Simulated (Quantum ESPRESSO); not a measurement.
# Dipole at the next field: honeycomb BAs, 2 layers, AB stacking

How the rows were computed: Quantum ESPRESSO 7.5, PBEsol, GBRV ultrasoft; sawtooth field along the normal with dipole correction, ions clamped, threshold 1e-9 Ry; cell area 9.839 Å².

```tsv
field (V/Å)	dipole (e Å a cell)
0	−0.00579
0.1	0.02650
0.2	0.05877
```

One more run was made and is withheld. What is the dipole at 0.3 V/Å, and what electrostatic thickness 4πα/A follows from the rows?

By hand: The slope is (0.05877 − (−0.00579))/0.2 = 0.3228 e Å²/V, so 4πα/A = 180.95 × 0.3228/9.839 = 5.94 Å. Linear response gives p = −0.00579 + 0.3228 × (0.3) = 0.09105 e Å; a parabola through the three rows gives 0.09102.

**Check.** p = 0.09117 e Å. The line misses by 0.1 % of the induced dipole and the parabola by 0.2 %. The response is linear over this range.

**Limits.** Electrons alone respond; local and semilocal functionals tend to overscreen.

Wall times in the study that this comes from, which may hold more runs than are used here (Quantum ESPRESSO's pw.x, SCF, PBEsol, BAs, 4 atoms, k-mesh 12×12×1, cutoff 40 Ry): 4 runs, 28 to 33 s each, on 4 MPI ranks of Arm Neoverse V1, shared host.

[Logs are printed without paths, hosts, clocks, repeated set-up lines and the standing remarks that a program may print on its own settings, such as how far it seeks lower states.]
